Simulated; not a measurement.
# 1T-HfO2 on Mg(0001): work function and capacitance, part 2 of 5

Wanted: Δφ, ε and EOT of 1T-HfO2 on Mg(0001).

Plane-wave DFT, PBE, built-in PAW (the session's first sound run).

So far, work function, upper face (eV): step 2 (the bare metal) 3.78.

## Step 3: Film on the metal, relaxed, 7 atoms, units 1

System of this step: 1 unit of 1T-HfO2 on Mg(0001). The cell holds 7 atoms: 4 Mg, 2 O and 1 Hf. Cell: a = 3.240 Å, b = 3.240 Å, c = 31.380 Å, α = 90.0°, β = 90.0°, γ = 120.0°. Regions: metal, 4 atoms (4 Mg); film, 3 atoms (2 O and 1 Hf). Vacuum lies along c.

The structure is relaxed first, because levels and dipoles at a surface follow the positions of the outer atoms.

The input, input.yaml:

```yaml
crystal:
  lattice:
    - [3.24, 0.0, 0.0]
    - [-1.62, 2.8059223083, 0.0]
    - [0.0, 0.0, 31.3801743774]
  atoms:
    - { symbol: Mg, position: [0.33333333, 0.66666667, 0.2868052896] }
    - { symbol: Mg, position: [0.0, 0.0, 0.3692520749] }
    - { symbol: Mg, position: [0.33333333, 0.66666667, 0.4516988603] }
    - { symbol: Mg, position: [0.0, 0.0, 0.5341456456] }
    - { symbol: O, position: [0.0, 0.0, 0.6329341342] }
    - { symbol: Hf, position: [0.33333333, 0.66666667, 0.6730644223] }
    - { symbol: O, position: [0.66666666, 0.33333334, 0.7131947104] }
kpoints:
  mp_grid: { grid: [12, 12, 1] }
hamiltonian:
  xc: pbe
scf:
  occupations: { method: fermi_dirac, width: 0.1 }
  convergence: { dr2_threshold: 1.0e-09 }
efield:
  axis: 3
  dipole_correction: true
  ramp_position: 0.97
  ramp_width: 0.06
relax:
  f_tol: 0.01
  max_steps: 90
  constraints: [{ sites: [0, 1] }]
output:
  write_potential: true
  write_density: true
  volumetric_format: npy
```

On the command line:

```sh
$ dft run input.yaml --threads 4 --pin off --max-ram 6144MiB --backend cpu --events-out ev --progress --plain --runs-dir out
```

Numbers of over 12 decimals in the logs are rounded to 6 here.

The program printed:

```text
[...]
Crystal: 7 atoms, lattice volume = 285.283 Å³
Basis set: ecut = 420 eV, 5709 PW (Γ), exchange–correlation on 48×48×432 points (8 copies of the dense FFT grid, shifted against one another)
Bands: 47, of which v1, the nominal top of the filled ones, is band 39 counted from 1 (38 counted from 0)
Symmetry: 6 space group operations
[...]
k-points: 19 of 144 (time reversal used)
[...]
SCF iter   1: F=—  HF=-24554.622933 eV  |F-HF|=—  |Δ(HF+E_count)|=         —  Δρ=3.26e-3  dr2=1.15e0  ethr=1.77e-3  p=-0.157 e·Å  D=-9.94e-2 V/Å  ΔV_dip=3.12 eV  dr2_dipole=7.66e-1  V_vac-E_F(+/−)=6.78/3.66 eV  ⟨swp⟩=11.8  Hψ=4389  notcnv=0
[...]
SCF iter  15: F=-24554.521072 eV  HF=-24554.521072 eV  |F-HF|=1.16e-10  |Δ(HF+E_count)|=   2.19e-9  Δρ=1.66e-7  dr2=1.13e-10  ethr=1.28e-12  p=-0.098 e·Å  D=-6.22e-2 V/Å  ΔV_dip=1.95 eV  dr2_dipole=1.16e-11  V_vac-E_F(+/−)=5.71/3.76 eV  ⟨swp⟩=8.6  Hψ=5645  notcnv=0
SCF 1 converged in 15 iterations: F = -24554.521072 eV  dr2 = 1.13e-10
[...]
relax step   1: F+E_penalty+E_count = -24554.52107200 eV  Δ(F+E_penalty+E_count) = +0.000e0 eV  max|allowed force component| = 3.992e0 eV/Å  Δτ_max = 0.0000 Å  (15 SCF iters, accepted)
[...]
SCF iter  14: F=-24555.427454 eV  HF=-24555.427454 eV  |F-HF|=1.20e-10  |Δ(HF+E_count)|=   1.16e-8  Δρ=1.49e-7  dr2=2.42e-10  ethr=1.28e-12  p=-0.010 e·Å  D=-6.30e-3 V/Å  ΔV_dip=0.20 eV  dr2_dipole=5.46e-11  V_vac-E_F(+/−)=3.97/3.77 eV  ⟨swp⟩=8.4  Hψ=5389  notcnv=0
SCF 2 converged in 14 iterations: F = -24555.427454 eV  dr2 = 2.42e-10
[...]
relax step   2: F+E_penalty+E_count = -24555.42745401 eV  Δ(F+E_penalty+E_count) = -9.064e-1 eV  max|allowed force component| = 1.695e0 eV/Å  Δτ_max = 0.1949 Å  (14 SCF iters, accepted)
[...]
SCF iter  11: F=-24555.598414 eV  HF=-24555.598414 eV  |F-HF|=9.64e-10  |Δ(HF+E_count)|=   7.16e-9  Δρ=4.17e-7  dr2=6.03e-10  ethr=1.28e-12  p=0.018 e·Å  D=1.14e-2 V/Å  ΔV_dip=-0.36 eV  dr2_dipole=5.91e-11  V_vac-E_F(+/−)=3.42/3.78 eV  ⟨swp⟩=8.3  Hψ=5577  notcnv=0
SCF 3 converged in 11 iterations: F = -24555.598414 eV  dr2 = 6.03e-10
relax step   3: F+E_penalty+E_count = -24555.59841370 eV  Δ(F+E_penalty+E_count) = -1.710e-1 eV  max|allowed force component| = 2.929e-1 eV/Å  Δτ_max = 0.1411 Å  (11 SCF iters, accepted)
[... from here on, the SCF cycles and remarks between the steps are left out ...]
relax step   4: F+E_penalty+E_count = -24555.60186543 eV  Δ(F+E_penalty+E_count) = -3.452e-3 eV  max|allowed force component| = 2.796e-2 eV/Å  Δτ_max = 0.0527 Å  (10 SCF iters, accepted)
relax step   5: F+E_penalty+E_count = -24555.60217955 eV  Δ(F+E_penalty+E_count) = -3.141e-4 eV  max|allowed force component| = 2.546e-2 eV/Å  Δτ_max = 0.0310 Å  (10 SCF iters, accepted)
relax step   6: F+E_penalty+E_count = -24555.60401804 eV  Δ(F+E_penalty+E_count) = -1.838e-3 eV  max|allowed force component| = 1.571e-1 eV/Å  Δτ_max = 0.1977 Å  (12 SCF iters, accepted)
relax step   7: F+E_penalty+E_count = -24555.60811798 eV  Δ(F+E_penalty+E_count) = -4.100e-3 eV  max|allowed force component| = 2.454e-1 eV/Å  Δτ_max = 0.1943 Å  (11 SCF iters, accepted)
relax step   8: F+E_penalty+E_count = -24555.61904836 eV  Δ(F+E_penalty+E_count) = -1.093e-2 eV  max|allowed force component| = 2.455e-1 eV/Å  Δτ_max = 0.1951 Å  (11 SCF iters, accepted)
relax step   9: F+E_penalty+E_count = -24555.63775434 eV  Δ(F+E_penalty+E_count) = -1.871e-2 eV  max|allowed force component| = 2.460e-1 eV/Å  Δτ_max = 0.1950 Å  (10 SCF iters, accepted)
relax step  10: F+E_penalty+E_count = -24555.65174424 eV  Δ(F+E_penalty+E_count) = -1.399e-2 eV  max|allowed force component| = 2.388e-1 eV/Å  Δτ_max = 0.1950 Å  (11 SCF iters, accepted)
relax step  11: F+E_penalty+E_count = -24555.65707472 eV  Δ(F+E_penalty+E_count) = -5.330e-3 eV  max|allowed force component| = 5.968e-2 eV/Å  Δτ_max = 0.0794 Å  (10 SCF iters, accepted)
relax step  12: F+E_penalty+E_count = -24555.65893493 eV  Δ(F+E_penalty+E_count) = -1.860e-3 eV  max|allowed force component| = 1.931e-2 eV/Å  Δτ_max = 0.0826 Å  (9 SCF iters, accepted)
SCF iter   1: F=—  HF=-24555.659149 eV  |F-HF|=—  |Δ(HF+E_count)|=         —  Δρ=6.43e-4  dr2=1.23e-3  ethr=1.03e-5  p=0.017 e·Å  D=1.07e-2 V/Å  ΔV_dip=-0.34 eV  dr2_dipole=1.60e-5  V_vac-E_F(+/−)=3.39/3.72 eV  ⟨swp⟩=2.0  Hψ=1708  notcnv=0
[...]
SCF iter   8: F=-24555.659000 eV  HF=-24555.659000 eV  |F-HF|=2.29e-10  |Δ(HF+E_count)|=   3.31e-8  Δρ=2.57e-7  dr2=2.19e-10  ethr=1.28e-12  p=0.017 e·Å  D=1.07e-2 V/Å  ΔV_dip=-0.33 eV  dr2_dipole=3.39e-11  V_vac-E_F(+/−)=3.39/3.72 eV  ⟨swp⟩=8.1  Hψ=5282  notcnv=0
SCF 13 converged in 8 iterations: F = -24555.659000 eV  dr2 = 2.19e-10
relax step  13: F+E_penalty+E_count = -24555.65900039 eV  Δ(F+E_penalty+E_count) = -6.546e-5 eV  max|allowed force component| = 7.821e-3 eV/Å  Δτ_max = 0.0111 Å  (8 SCF iters, accepted)
NSCF: frozen V_eff on 19 k-points
[...]
SCF converged after 8 iterations
Free energy (F): -24555.659000 eV
[...]
Internal energy: -24555.551282 eV  (E = F + TS)
E sigma→0 (E₀):  -24555.605141 eV
Entropy (-TS):   -0.107718 eV (-15.388 meV/atom)
Fermi energy:    2.111701 eV
Dipole field:    D = 0.010675 V/Å  (p = 0.016831 e·Å, saw-weighted, corrected)
Work function:   Φ+ = 3.3857 eV   Φ− = 3.7206 eV
[...]
--- Forces (eV/Å), atoms counted from 1 ---
  atom   1  Mg    -0.00000000     0.00000000    -0.02954405
  atom   2  Mg     0.00000000    -0.00000000     0.02755271
  atom   3  Mg    -0.00000000     0.00000000     0.00352722
  atom   4  Mg     0.00000000    -0.00000000    -0.00780187
  atom   5  O      0.00000000    -0.00000000     0.00782126
  atom   6  Hf    -0.00000000     0.00000000     0.00341891
  atom   7  O     -0.00000000     0.00000000    -0.00497277
  max |Σ_I F_I| component: 1.41e-6 eV/Å
--- Band table (eV; the first three rows and the last of 19) ---
  k-point 0: bands = [... 35 lower, -2.8351, -2.8351, -2.0261, -0.1788, 1.6164, 2.7628, 2.7628, 3.1851, ... 4 higher]
  k-point 1: bands = [... 35 lower, -3.1029, -2.9301, -1.8999, -0.0495, 1.7547, 2.7157, 2.9221, 3.3657, ... 4 higher]
  k-point 2: bands = [... 35 lower, -3.1555, -2.8426, -1.5445, 0.3155, 2.0891, 2.6315, 3.3336, 3.7432, ... 4 higher]
  k-point 18: bands = [... 35 lower, 1.6840, 1.7282, 1.7401, 2.0959, 2.4277, 2.4437, 2.9624, 3.6196, ... 4 higher]
--- Relaxed structure (13 steps of the walk, 13 accepted, 0 SCFs on fresh bases) ---
  F+E_penalty+E_count = -24555.65900039 eV   max|allowed force component| = 7.821e-3 eV/Å
  atoms:
    - { symbol: Mg, position: [0.333333, 0.666667, 0.286805] }
[...]
- { symbol: Mg, position: [0.333333, 0.666667, 0.451272] }
[...]
- { symbol: O, position: [-2.6438751414441748e-17, -1.3216941222326955e-17, 0.603431] }
    - { symbol: Hf, position: [0.333333, 0.666667, 0.636679] }
    - { symbol: O, position: [0.666667, 0.333333, 0.667403] }
```

Elapsed: 62 s, on 4 threads of Arm Neoverse V2, shared host; peak memory 0.76 GiB.

Relaxation path:

```csv
step,energy less that of the first step (eV),largest force component (eV/Å)
1,0.0000,3.9921
2,-0.9064,1.6953
3,-1.0773,0.2929
4,-1.0808,0.0280
5,-1.0811,0.0255
6,-1.0829,0.1571
7,-1.0870,0.2454
8,-1.0980,0.2455
9,-1.1167,0.2460
10,-1.1307,0.2388
11,-1.1360,0.0597
12,-1.1379,0.0193
13,-1.1379,0.0078
```

Forces are held to the 6 operations that the run works with; a distortion that breaks them can't arise in this run.

The atoms that moved most (Å):

```csv
atom,dx,dy,dz,length
O7,0.000,0.000,-1.437,1.437
Hf6,0.000,0.000,-1.142,1.142
O5,0.000,0.000,-0.926,0.926
Mg4,0.000,0.000,-0.030,0.030
Mg3,0.000,0.000,-0.013,0.013
```

Numbers from this step:

- energy at zero smearing: -24555.6051 eV
- work function, upper face: 3.386 eV
- work function, lower face: 3.721 eV
- dipole along the normal: 0.01683 e·Å
- step between the vacuum levels: -0.3350 eV

Running mean over 2.587 and then 5.419 Å of the planar mean; the ramp of the sawtooth is left out. The electron's electrostatic potential energy less the Fermi level by z:

z (Å), electron's electrostatic potential energy less the Fermi level (eV) and a bar from the least value:
```
      3.5       3.69 ##############################
      4.0       3.66 ##############################
      4.5       3.56 ##############################
      5.0       3.30 #############################
      5.5       2.79 ############################
      6.0       2.13 ##########################
      6.5       1.42 ########################
      7.0       0.71 ######################
      7.5       0.00 ####################
      8.0      -0.71 ##################
      8.5      -1.41 ################
      9.0      -2.11 ##############
      9.5      -2.77 ############
     10.0      -3.36 ###########
     10.5      -3.77 #########
     11.0      -3.94 #########
     11.5      -3.98 #########
     12.0      -3.98 #########
     12.5      -3.98 #########
     13.0      -3.98 #########
     13.5      -3.99 #########
     14.0      -4.00 #########
     14.5      -4.02 #########
     15.0      -4.07 #########
     15.5      -4.17 ########
     16.0      -4.34 ########
     16.5      -4.74 #######
     17.0      -5.41 #####
     17.5      -6.20 ###
     18.0      -6.85 #
     18.5      -7.20 
     19.0      -7.22 
     19.5      -6.91 #
     20.0      -6.34 ##
     20.5      -5.63 ####
     21.0      -4.85 #######
     21.5      -3.97 #########
     22.0      -2.84 ############
     22.5      -1.47 ################
     23.0       0.00 ####################
     23.5       1.29 #######################
     24.0       2.28 ##########################
     24.5       2.93 ############################
     25.0       3.26 #############################
     25.5       3.36 #############################
     26.0       3.38 #############################
     26.5       3.38 #############################
     27.0       3.39 #############################
     27.5       3.39 #############################
     28.0       3.39 #############################
```

The relaxation took 13 steps and lowered the energy by 1.1 eV; the largest force on the free atoms ends at 0.0078 eV/Å.

The work function is now 3.39 eV, -0.39 eV from the bare metal.

## Step 4: Single point, 7 atoms, units 1, field 0.1 V/Å

A sawtooth potential applies the field, turning back in the middle of the vacuum. With the dipole correction the typed value is the field outside the slab. The induced dipole is small, so the SCF threshold is tight.

The input, input.yaml:

```yaml
crystal:
  lattice:
    - [3.24, 0.0, 0.0]
    - [-1.62, 2.8059223083, 0.0]
    - [0.0, 0.0, 31.3801743774]
  atoms:
    - { symbol: Mg, position: [0.3333333333, 0.6666666667, 0.2868052896] }
    - { symbol: Mg, position: [0.0, 0.0, 0.3692520749] }
    - { symbol: Mg, position: [0.3333333333, 0.6666666667, 0.451271916] }
    - { symbol: Mg, position: [0.0, 0.0, 0.5331954945] }
    - { symbol: O, position: [0.0, 0.0, 0.6034314439] }
    - { symbol: Hf, position: [0.3333333333, 0.6666666667, 0.6366794574] }
    - { symbol: O, position: [0.6666666667, 0.3333333333, 0.6674030713] }
kpoints:
  mp_grid: { grid: [12, 12, 1] }
hamiltonian:
  xc: pbe
scf:
  occupations: { method: fermi_dirac, width: 0.1 }
  convergence: { dr2_threshold: 1.0e-10 }
efield:
  axis: 3
  dipole_correction: true
  ramp_position: 0.97
  ramp_width: 0.06
  amplitude: 0.1
output:
  write_potential: true
  write_density: true
  volumetric_format: npy
```

The program printed:

```text
[...]
Crystal: 7 atoms, lattice volume = 285.283 Å³
Basis set: ecut = 420 eV, 5709 PW (Γ)
Bands: 47, of which v1, the nominal top of the filled ones, is band 39 counted from 1 (38 counted from 0)
Symmetry: 6 space group operations
[...]
k-points: 19 of 144 (time reversal used)
[...]
SCF iter   1: F=—  HF=-24559.669119 eV  |F-HF|=—  |Δ(HF+E_count)|=         —  Δρ=6.80e-2  dr2=1.67e1  ethr=3.10e-3  p=0.072 e·Å  D=4.57e-2 V/Å  ΔV_dip=-1.44 eV  dr2_dipole=1.67e0  V_vac-E_F(+/−)=5.61/4.16 eV  ⟨swp⟩=10.2  Hψ=4250  notcnv=0
[...]
SCF iter  15: F=-24555.664259 eV  HF=-24555.664259 eV  |F-HF|=5.46e-11  |Δ(HF+E_count)|=  5.09e-11  Δρ=6.00e-8  dr2=2.82e-11  ethr=1.00e-12  p=0.090 e·Å  D=5.69e-2 V/Å  ΔV_dip=-1.78 eV  dr2_dipole=9.17e-12  V_vac-E_F(+/−)=4.21/3.11 eV  ⟨swp⟩=3.7  Hψ=2818  notcnv=0
SCF 1 converged in 15 iterations: F = -24555.664259 eV  dr2 = 2.82e-11
[...]
SCF converged after 15 iterations
Free energy (F): -24555.664259 eV
[...]
Internal energy: -24555.557296 eV  (E = F + TS)
E sigma→0 (E₀):  -24555.610777 eV
Entropy (-TS):   -0.106963 eV (-15.280 meV/atom)
Fermi energy:    2.034354 eV
Dipole field:    D = 0.056874 V/Å  (p = 0.089666 e·Å, saw-weighted, corrected)
Work function:   not extracted (applied field tilts the vacuum); planar V_es + V_field profile in the machine report
[...]
--- Band table (eV; the first three rows and the last of 19) ---
  k-point 0: bands = [... 35 lower, -2.9057, -2.9057, -2.1037, -0.2601, 1.5329, 2.6878, 2.6878, 3.1140, ... 4 higher]
  k-point 1: bands = [... 35 lower, -3.1738, -3.0007, -1.9776, -0.1308, 1.6707, 2.6414, 2.8472, 3.2941, ... 4 higher]
  k-point 2: bands = [... 35 lower, -3.2261, -2.9167, -1.6225, 0.2341, 2.0055, 2.5570, 3.2586, 3.6714, ... 4 higher]
  k-point 18: bands = [... 35 lower, 1.6073, 1.6514, 1.6633, 2.0202, 2.3501, 2.3665, 2.8894, 3.5418, ... 4 higher]
```

Run time: 8.4 s. Hardware: 4 threads; peak memory 0.75 GiB; 33 s of CPU time.

The column dr2 measures how far the density is from self-consistency, as an energy; F and HF (Harris–Foulkes) agree once it is small.

This step gave:

```
energy at zero smearing : -24555.6108 eV
dipole along the normal : 0.08967 e·Å
```

The dipole is 0.0897 e·Å.

## Step 5: Single point, 7 atoms, units 1, field -0.1 V/Å

Edit input.yaml of step 4 so:

```diff
@@ -25,3 +25,3 @@
   ramp_width: 0.06
-  amplitude: 0.1
+  amplitude: -0.1
 output:
```

The program printed:

```text
[...]
Crystal: 7 atoms, lattice volume = 285.283 Å³
Basis set: ecut = 420 eV, 5709 PW (Γ)
Bands: 47, of which v1, the nominal top of the filled ones, is band 39 counted from 1 (38 counted from 0)
Symmetry: 6 space group operations
[...]
k-points: 19 of 144 (time reversal used)
[...]
SCF iter   1: F=—  HF=-24559.667793 eV  |F-HF|=—  |Δ(HF+E_count)|=         —  Δρ=6.79e-2  dr2=1.69e1  ethr=3.10e-3  p=-0.072 e·Å  D=-4.58e-2 V/Å  ΔV_dip=1.44 eV  dr2_dipole=1.80e0  V_vac-E_F(+/−)=4.13/5.42 eV  ⟨swp⟩=10.4  Hψ=4275  notcnv=0
[...]
SCF iter  15: F=-24555.660888 eV  HF=-24555.660888 eV  |F-HF|=1.09e-11  |Δ(HF+E_count)|=  3.64e-12  Δρ=6.83e-8  dr2=3.90e-11  ethr=1.00e-12  p=-0.056 e·Å  D=-3.54e-2 V/Å  ΔV_dip=1.11 eV  dr2_dipole=1.36e-11  V_vac-E_F(+/−)=2.66/4.28 eV  ⟨swp⟩=3.7  Hψ=2829  notcnv=0
SCF 1 converged in 15 iterations: F = -24555.660888 eV  dr2 = 3.90e-11
[...]
SCF converged after 15 iterations
Free energy (F): -24555.660888 eV
[...]
Internal energy: -24555.552429 eV  (E = F + TS)
E sigma→0 (E₀):  -24555.606659 eV
Entropy (-TS):   -0.108459 eV (-15.494 meV/atom)
Fermi energy:    2.187834 eV
Dipole field:    D = -0.035440 V/Å  (p = -0.055874 e·Å, saw-weighted, corrected)
Work function:   not extracted (applied field tilts the vacuum); planar V_es + V_field profile in the machine report
[...]
--- Band table (eV; the first three rows and the last of 19) ---
  k-point 0: bands = [... 35 lower, -2.7656, -2.7656, -1.9497, -0.0988, 1.6985, 2.8366, 2.8366, 3.2526, ... 4 higher]
  k-point 1: bands = [... 35 lower, -3.0330, -2.8606, -1.8234, 0.0307, 1.8373, 2.7889, 2.9959, 3.4338, ... 4 higher]
  k-point 2: bands = [... 35 lower, -3.0860, -2.7696, -1.4677, 0.3958, 2.1714, 2.7049, 3.4074, 3.8123, ... 4 higher]
  k-point 18: bands = [... 35 lower, 1.7595, 1.8038, 1.8158, 2.1703, 2.5040, 2.5197, 3.0343, 3.6927, ... 4 higher]
```

The job ended after 8.4 s (4 threads; peak memory 0.74 GiB; 32 s of CPU time).

This step gave:

```yaml
energy_at_zero_smearing: -24555.6067 eV
dipole_along_the_normal: -0.05587 e·Å
```

The dipole is -0.0559 e·Å.

## Step 6: Response with the atoms held, 7 atoms, units 1

This step: plane-wave DFT, PBE, built-in PAW; a film on a metal in a field, atoms held.

The two fields give this film's response with the atoms held: the electronic part.

This step gave:

```
equivalent conductor thickness p/(ε₀AE) : 14.48 Å
distance between the outer atoms        : 11.94 Å
vacuum-equivalent thickness             : -0.5757 Å
film thickness                          : 4.211 Å
```

Local field over the applied field, running mean. From the potentials at -0.1 and 0.1 V/Å; running mean over 2.587 and then 5.419 Å. Table of local field over applied field by z:

```csv
z (Å),local field over applied field
4.5,0.850
5.0,0.849
5.5,0.777
6.0,0.692
6.5,0.600
7.0,0.508
7.5,0.416
8.0,0.328
8.5,0.243
9.0,0.166
9.5,0.101
10.0,0.0523
10.5,0.0213
11.0,0.00507
11.5,-8.2e-4
12.0,-0.00106
12.5,2.3e-4
13.0,8.2e-4
13.5,4.9e-4
14.0,-2.5e-4
14.5,-0.00113
15.0,-0.00234
15.5,-0.00353
16.0,-0.00376
16.5,-0.00249
17.0,0.00109
17.5,0.00944
18.0,0.0258
18.5,0.0545
19.0,0.0985
19.5,0.159
20.0,0.234
20.5,0.319
21.0,0.410
21.5,0.501
22.0,0.591
22.5,0.679
23.0,0.762
23.5,0.836
24.0,0.897
24.5,0.943
25.0,0.969
25.5,0.963
```

The induced electron density oscillates, so the rows of the table below give means over windows of 1 Å about each position, cut where the curve ends. Its maxima inside the range that stand out by 2 % of the span (Å: e/Å³ per V/Å): 7.6: 0.00333, 10.5: 4.2e-4, 12.8: 1.4e-4, 17.1: 2.3e-4, 19.8: 3.0e-4, 21.1: -0.00179. Its minima: 9.2: -8.1e-4, 11.6: -2.3e-4, 15.8: -8.6e-5, 19.2: -7.6e-4, 20.8: -0.00222, 21.6: -0.00358.

Electrons, planar mean, per unit field. Induced electron density against z; means over each step:

```csv
z (Å),induced electron density (e/Å³ per V/Å)
5,1.9e-4
6,8.4e-4
7,0.00256
8,0.00233
9,-5.2e-4
10,7.8e-5
11,6.5e-5
12,-1.1e-4
13,8.3e-5
14,-4.3e-5
15,2.8e-5
16,-4.7e-5
17,1.8e-4
18,-1.5e-5
19,-5.0e-4
20,-8.8e-6
21,-0.00220
22,-0.00247
23,-4.3e-4
24,-4.4e-5
25,-4.4e-6
```

By hand: between -0.1 and 0.1 V/Å the dipole changes by 0.1455 e·Å, a slope of 0.7277 e·Å²/V. A perfect conductor of thickness t has p = ε₀AEt, so t = 180.95 × 0.7277 / 9.091 = 14.48 Å (e/ε₀ = 180.95 V·Å, A in Å²).

From the metal's top layer to the film's top atom it is 4.2 Å, gap included. Seen from far outside, the potential is that of a bare conductor whose surface lies 0.58 Å over the top atom: the vacuum-equivalent thickness, -0.58 Å.

(Continued in part 3 of 5.)

[Logs are printed without paths, hosts, clocks, repeated set-up lines and the standing remarks that a program may print on its own settings, such as how far it seeks lower states.]

[Hosts, paths, dates, database ids (printed as entryN), source tags and the programs' standing remarks are cut or masked in the printed files.]

[Maps of the electrostatic potential energy from the program leave out the sawtooth potential of an applied field or a dipole correction, so their vacuum need not be flat; planar profiles and work functions include it.]
